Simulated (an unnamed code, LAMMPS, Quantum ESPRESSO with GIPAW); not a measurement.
# Si5La4Al2CaO20: predicting 43Ca, 27Al and 29Si parameters site by site

The model is a lanthanum aluminosilicate glass of 32 atoms, Si5La4Al2CaO20, relaxed by DFT.

```csv
atom,surroundings,further,mean bond (Å),bridge angle (°)
Si1,Q2,"next 1 Al, 1 Si",1.649,130
Si2,Q3,"next 1 Al, 2 Si",1.642,143
Si3,Q3,"next 1 Al, 2 Si",1.642,139
Si4,Q2,next 2 Si,1.651,149
Si5,Q2,"next 1 Al, 1 Si",1.652,135
Al10,Al[4],"next 1 Al, 2 Si",1.774,126
Al11,Al[4],"next 1 Al, 2 Si",1.765,125
Ca12,Ca[5],-,2.373,-
```

**Question.** What NMR parameters does DFT with PBE give for these sites (GIPAW shieldings, PAW field gradients)?

Shifts follow from reference lines fitted to measured solids with this functional and these files. 27Al: δ = (560.1 − σ) / 0.902, zero at aqueous Al3+, fitted to 7 measured sites in Al2O3, Al2PO4(OH)3, Al2SiO5, AlOOH, AlPO4 and Na2Al2B2O7, with a scatter of 4.1 ppm (standard error over the points kept); 29Si: δ = (307.4 − σ) / 1.249, zero at TMS, fitted to 10 measured sites in Al2Si2O5(OH)4, Al2SiO5, BaSiO3, Li2Si2O5, LiAlSi2O6, Mg3Si4O10(OH)2, SiO2, SrLi2SiO4 and Zn4Si2O7(OH)2·H2O, with a scatter of 1.5 ppm (standard error over the points kept). Those crystals were relaxed in atoms and cell by the unnamed code on the PAW set used for this model (soft_2). The σ that goes into the lines is σ_iso plus the shape term of a spherical sample, 5.9 ppm here. No line is used for 43Ca: fewer than four measured compounds were at hand. The silicon line rests on four-coordinate oxides alone. Of the shifts, some of 27Al (fitted from 12.6 to 70.3 ppm) lie beyond the fitted range, where the error can exceed the scatter.

σ_iso is given with the printed shape term taken off. C_Q is for 43Ca and 27Al.

```csv
atom,σ_iso (ppm),span (ppm),δ_iso (ppm),C_Q (MHz),η_Q
Si1,402.9,23.0,-81.2,-,-
Si2,416.5,93.9,-92.1,-,-
Si3,420.1,83.3,-95.0,-,-
Si4,418.3,97.6,-93.5,-,-
Si5,411.9,50.9,-88.4,-,-
Al10,491.2,48.3,69.9,-6.17,0.33
Al11,488.4,41.2,73.0,-6.59,0.34
Ca12,1090,42,-,3.44,0.78
```

The mean 29Si shift falls with the number of bridging anions, by 6 ppm per bridge from Q2 to Q3, the order on which Qn assignments rest, though the sites also differ in their next neighbours, which move the shift too. A cell this small, quenched at 20 K/ps, samples local units but gives no reliable shares of them. Strain and the lack of motion tend to raise the couplings of tetrahedral and modifier sites above measured ones. The swapped cations sit on sites inherited from the quenched model, so the network has not adjusted to them beyond a local relaxation. Non-bridging oxygen on aluminium is rare in real glasses unless modifiers are in large excess, and a fast quench makes more of it. The cell's shape was held, which leaves principal stresses that differ by up to 4.8 GPa. In tests on four oxide crystals this set-up gave field gradients 4 to 9 % above those of a second PAW code at oxygen, and 6 % below at Al in corundum. Spin-orbit coupling is missing, which matters for the heavy atoms and their light neighbours. The response used a single k-point, (¼, ¼, ¼). In tests on three oxide cells of about 25 atoms that left errors of 1 to 3.5 ppm on Si and Al, under 1 ppm on B, Li and H and 5 to 12 ppm on O (r.m.s., against a shifted 2×2×2 mesh); other nuclei were not tested. Spans missed by up to 10 ppm on Si and Al and by tens of ppm on O, so none are given for anions.

Wall times in the study that this comes from, which may hold more runs than are used here, on shared hosts:

| program | run | level | formula | atoms | k-mesh | cutoff | hardware | wall time |
| --- | --- | --- | --- | --- | --- | --- | --- | --- |
| unnamed code | cell relaxation | PBE | CaLa4Al2Si5O20 | 32 | 1×1×1 | 420 eV | 4 threads of Arm Neoverse V1 | 44 s |
| unnamed code | SCF and fields at the nuclei | PBE | CaLa4Al2Si5O20 | 32 | 2×2×2 | 420 eV | 2 threads of Intel Xeon at 2.30GHz | 18 s |

Each time is that of one step. Some steps read the files of earlier runs, which need not all be listed here.

[Logs are printed without paths, hosts, clocks, repeated set-up lines and the standing remarks that a program may print on its own settings, such as how far it seeks lower states.]

[Hosts, paths, dates, database ids (printed as entryN), source tags and the programs' standing remarks are cut or masked in the printed files.]

[Where a shifted k mesh is named, it is that of the shielding runs; field gradients and relaxations by the unnamed code can have run on the unshifted mesh.]

[This study's Quantum ESPRESSO runs used a patched development version (8.0dev).]
